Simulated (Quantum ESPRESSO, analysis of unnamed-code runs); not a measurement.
**C (Fd-3m):N_C, the line between charges +1/0 (Quantum ESPRESSO)**

How strongly does a change of charge (+1/0) at N_C couple to the lattice of C (Fd-3m)? Model: a cell of 64 host atoms with 1 C taken out and 1 N put in.

Program: Quantum ESPRESSO 7.5. Level of theory: Quantum ESPRESSO plane-wave DFT, LDA, GBRV 1.5 LDA potentials; two charge states of a defect supercell and the line between their minima. Results are calculated unless marked as measured.

Report form: the programs' logs are mostly left out.

## 1. Set-up

The cell holds 64 atoms: 63 C and 1 N. Its edges and angles: a = 7.064 Å, b = 7.064 Å, c = 7.064 Å, α = 90.0°, β = 90.0°, γ = 90.0°. It derives from C. Nearest the centre at fractional (0.500, 0.500, 0.500): N57 at 0.01 Å, C61 at 1.53 Å, C16 at 1.54 Å, C23 at 1.54 Å, C38 at 1.54 Å, C58 at 2.49 Å, C12 at 2.49 Å, C60 at 2.50 Å. The cell carries charge +1.

The host's cell was relaxed beforehand at this level; the supercell's shortest repeat is 7.1 Å, and it is sampled at the zone centre.

## 2. Relaxation at charge +1

Each charge is relaxed from slightly displaced atoms, without symmetry and at a held total moment; a net charge is offset by a uniform background.

File pw.in:

```
&CONTROL
  calculation = 'relax'
  prefix = 'pwscf'
  outdir = './tmp'
  pseudo_dir = './pseudo'
  tprnfor = .true.
  disk_io = 'low'
  nstep = 90
  forc_conv_thr = 0.00047
  etot_conv_thr = 0.0001
/
&SYSTEM
  ibrav = 0
  A = 7.06415252
  nat = 64
  ntyp = 2
  ecutwfc = 45
  ecutrho = 360
  nbnd = 136
  occupations = 'smearing'
  smearing = 'fd'
  degauss = 0.00073499
  tot_charge = 1
  nosym = .true.
/
&ELECTRONS
  conv_thr = 6d-08
  electron_maxstep = 100
  mixing_beta = 0.5
/
&IONS
  ion_dynamics = 'bfgs'
/
ATOMIC_SPECIES
C     12.0110 c_lda_v1.2.uspp.F.UPF
N     14.0070 n_lda_v1.2.uspp.F.UPF
CELL_PARAMETERS alat
   1.0000000003    0.0000000000    0.0000000000
   0.0000000000    1.0000000003    0.0000000000
   0.0000000000    0.0000000000    1.0000000003
ATOMIC_POSITIONS alat
C      0.0000026121    0.0006343554   -0.0005821035
C     -0.0018910800    0.2490345535    0.2478943408
C      0.2501277088    0.0028458090    0.2489548502
C      0.2486824855    0.2510401292    0.0007578128
C      0.1252238363    0.1230242470    0.1249378868
C      0.1264764047    0.3721456990    0.3740283002
C      0.3709629495    0.1222617995    0.3710892655
C      0.3745008083    0.3723087081    0.1255760019
[... 52 atom lines left out ...]
C      0.6240632738    0.6239213974    0.6263379156
C      0.6243590154    0.8746784252    0.8750471854
C      0.8774981944    0.6264449951    0.8758124125
C      0.8738033144    0.8720655320    0.6270162291
K_POINTS gamma
```

Command:

```bash
> OMP_NUM_THREADS=1 mpirun -n 4 pw.x -in pw.in > pw.out
```

It took 49 s on 4 MPI ranks of Arm Neoverse V1, shared host; peak memory 0.61 GiB; 3.3 min of CPU time.

Step by step:

```csv
step,energy less that of the first step (eV)
0,0.0000
1,-0.6369
2,-0.7881
3,-0.7994
4,-0.8049
5,-0.8066
6,-0.8068
7,-0.8069
```

The atoms that moved most (Å):

```csv
atom,dx,dy,dz,length
C43,0.027,-0.014,0.026,0.040
C7,0.023,0.016,0.026,0.039
C9,-0.007,0.002,0.037,0.038
C42,0.032,0.018,-0.008,0.037
C35,-0.007,-0.035,0.011,0.037
C17,0.005,-0.032,-0.013,0.034
C53,0.016,0.011,-0.028,0.034
C24,0.004,-0.012,0.030,0.033
```

Levels next to the filling edge at the end (bands from 1, the run's own zero):

```csv
spin,band,energy (eV),filled by count
both,124,10.890,yes
both,125,10.890,yes
both,126,13.623,yes
both,127,13.623,yes
both,128,13.623,yes
both,129,17.198,no
both,130,17.882,no
both,131,17.882,no
both,132,17.883,no
both,133,18.169,no
```

From the first step to the last the energy fell by 0.807 eV, and the largest move was 0.040 Å (C43).

## 3. Relaxation at charge 0

The state with one electron more starts from the ideal cell with other random displacements.

File pw.in:

```
&CONTROL
  calculation = 'relax'
  prefix = 'pwscf'
  outdir = './tmp'
  pseudo_dir = './pseudo'
  tprnfor = .true.
  disk_io = 'low'
  nstep = 90
  forc_conv_thr = 0.00047
  etot_conv_thr = 0.0001
/
&SYSTEM
  ibrav = 0
  A = 7.06415252
  nat = 64
  ntyp = 2
  ecutwfc = 45
  ecutrho = 360
  nbnd = 137
  occupations = 'smearing'
  smearing = 'fd'
  degauss = 0.00073499
  nspin = 2
  starting_magnetization(1) = 0.125
  starting_magnetization(2) = 0.1
  tot_magnetization = 1
  nosym = .true.
/
&ELECTRONS
  conv_thr = 6d-08
  electron_maxstep = 100
  mixing_beta = 0.3
/
&IONS
  ion_dynamics = 'bfgs'
/
ATOMIC_SPECIES
C     12.0110 c_lda_v1.2.uspp.F.UPF
N     14.0070 n_lda_v1.2.uspp.F.UPF
CELL_PARAMETERS alat
   1.0000000003    0.0000000000    0.0000000000
   0.0000000000    1.0000000003    0.0000000000
   0.0000000000    0.0000000000    1.0000000003
ATOMIC_POSITIONS alat
C      0.0020521509   -0.0002987798    0.0011506345
C      0.0016593138    0.2517649346    0.2519564629
[... 13 atom lines left out ...]
C      0.3748099816    0.3749702094    0.6219213637
[... 6 atom lines left out ...]
C      0.3751019215    0.6248864796    0.3750815391
[... 4 atom lines left out ...]
C      0.2531010234    0.7490156278    0.5016386705
[... 9 atom lines left out ...]
C      0.6237697208    0.3736516462    0.3784031790
[... 18 atom lines left out ...]
N      0.5010691748    0.5039726121    0.5012569923
[... 3 atom lines left out ...]
C      0.6242114798    0.6235587693    0.6263522659
[... 2 atom lines left out ...]
C      0.8725548679    0.8752470686    0.6225561539
K_POINTS gamma
```

Wall time 1.7 min (4 MPI ranks); peak memory 0.84 GiB.

Relaxation path:

```csv
step,energy less that of the first step (eV)
0,0.0000
1,-1.0324
2,-1.1796
3,-1.1950
4,-1.2006
5,-1.2021
6,-1.2025
7,-1.2026
```

The atoms that moved most (Å):

```csv
atom,dx,dy,dz,length
C38,0.040,-0.023,-0.055,0.072
C16,-0.025,-0.025,0.048,0.060
C20,0.030,0.047,0.008,0.056
C61,0.027,0.033,0.014,0.045
C23,-0.027,0.026,-0.025,0.045
C5,-0.028,-0.024,0.016,0.040
C46,0.014,-0.008,-0.037,0.040
C15,-0.032,0.019,-0.014,0.040
```

Levels next to the filling edge at the end (bands from 1, the run's own zero):

```csv
spin,band,energy (eV),filled by count
up,125,10.812,yes
up,126,13.586,yes
up,127,13.586,yes
up,128,13.589,yes
up,129,17.035,yes
up,130,17.874,no
up,131,17.918,no
up,132,17.933,no
up,133,18.173,no
up,134,18.173,no
down,124,10.825,yes
down,125,10.826,yes
down,126,13.605,yes
down,127,13.606,yes
down,128,13.609,yes
down,129,17.170,no
down,130,17.933,no
down,131,17.971,no
down,132,17.984,no
down,133,18.193,no
```

From the first step to the last the energy fell by 1.203 eV, and the largest move was 0.07 Å (C38).

## 4. Single points along the line

The straight line between the two minima reduces the change of structure to one coordinate; points past both ends test how harmonic the wells are.

R(λ) = R₀ + λ (R₁ − R₀), centre of mass held: λ = 0 is the minimum of charge 0, λ = 1 that of charge +1. One of the runs, charge +1 at λ = 0:

File pw.in:

```
&CONTROL
  calculation = 'scf'
  prefix = 'pwscf'
  outdir = './tmp'
  pseudo_dir = './pseudo'
  tprnfor = .true.
  disk_io = 'low'
/
&SYSTEM
  ibrav = 0
  A = 7.06415252
  nat = 64
  ntyp = 2
  ecutwfc = 45
  ecutrho = 360
  nbnd = 136
  occupations = 'smearing'
  smearing = 'fd'
  degauss = 0.00073499
  tot_charge = 1
  nosym = .true.
/
&ELECTRONS
  conv_thr = 6d-08
  electron_maxstep = 100
  mixing_beta = 0.5
  startingpot = 'file'
  startingwfc = 'file'
/
ATOMIC_SPECIES
C     12.0110 c_lda_v1.2.uspp.F.UPF
N     14.0070 n_lda_v1.2.uspp.F.UPF
CELL_PARAMETERS alat
   1.0000000003    0.0000000000    0.0000000000
   0.0000000000    1.0000000003    0.0000000000
   0.0000000000    0.0000000000    1.0000000003
ATOMIC_POSITIONS alat
C      0.0000357625   -0.0002680595   -0.0001067520
C      0.0000969658    0.2497723237    0.2499104370
[... 13 atom lines left out ...]
C      0.3713357285    0.3714603613    0.6287632168
[... 6 atom lines left out ...]
C      0.3713180899    0.6286245641    0.3715979858
[... 14 atom lines left out ...]
C      0.6294837017    0.3704655130    0.3706495903
[... 18 atom lines left out ...]
N      0.4997485470    0.5002605691    0.5004457230
[... 2 atom lines left out ...]
C      0.7493222374    0.7491075810    0.4994387755
C      0.6281036743    0.6282138857    0.6283946266
[... 2 atom lines left out ...]
C      0.8749921650    0.8747376405    0.6251207034
K_POINTS gamma
```

Run time: 7.7 s. Hardware: 4 MPI ranks; peak memory 0.5 GiB.

Energies over each state's relaxed minimum (eV):

```csv
λ,Q (amu½ Å),charge +1,charge 0
-0.4,-0.115,0.2670,0.0199
0,0.000,0.1379,0.0000
0.5,0.144,0.0349,0.0309
1,0.289,0.0000,0.1258
1.4,0.404,0.0233,0.2494
```

The 8 points took 94 s together.

## 5. Configuration-coordinate diagram

Each curve is fitted by a parabola E = ½ Ω² Q² through its minimum; S = relaxation energy / ħΩ.

ΔQ = 0.289 amu½ Å, ΔR = 0.083 Å, modal mass 12.0 amu.

```csv
state,ħΩ (meV),relaxation energy (eV),S,largest miss (meV)
charge +1,117.1,0.138,1.18,1.4
charge 0,112.9,0.126,1.11,1.1
```

## 6. Results

| Item | Value |
| --- | --- |
| ΔQ | 0.29 amu½ Å |
| relaxation energy of charge plus 1 | 0.14 eV |
| relaxation energy of charge 0 | 0.13 eV |
| Huang–Rhys factor of charge 0 | 1.1 |

What this shows: The change of charge moves the atoms by ΔQ = 0.29 amu½ Å, and the cell's lattice takes up 0.14 eV (charge +1) and 0.13 eV (charge 0). From the minimum of charge 0 to that of charge +1 the largest moves are 0.03 to 0.05 Å, by 4 C atoms, 1.6 Å from the defect's centre. These are differences at fixed charge from uncorrected cell energies; ions beyond the cell can't answer, so in an ionic host they are too small. No level is placed here, since that needs the host's edges and a correction. The runs told in this session's steps took 4.1 min of wall time together, on 4 MPI ranks. Limits: one start from small random displacements, which can miss a deeper distorted minimum; one cell of 64 atoms at the zone centre, images 7.1 Å apart; that one point can miss the host's band edges, so a level near an edge may be bound by the sampling alone; LDA makes the gap too small and tends to spread out bound carriers.

[Logs are printed without paths, hosts, clocks, repeated set-up lines and the standing remarks that a program may print on its own settings, such as how far it seeks lower states.]

[Hosts, paths, dates, database ids (printed as entryN), source tags and the programs' standing remarks are cut or masked in the printed files.]
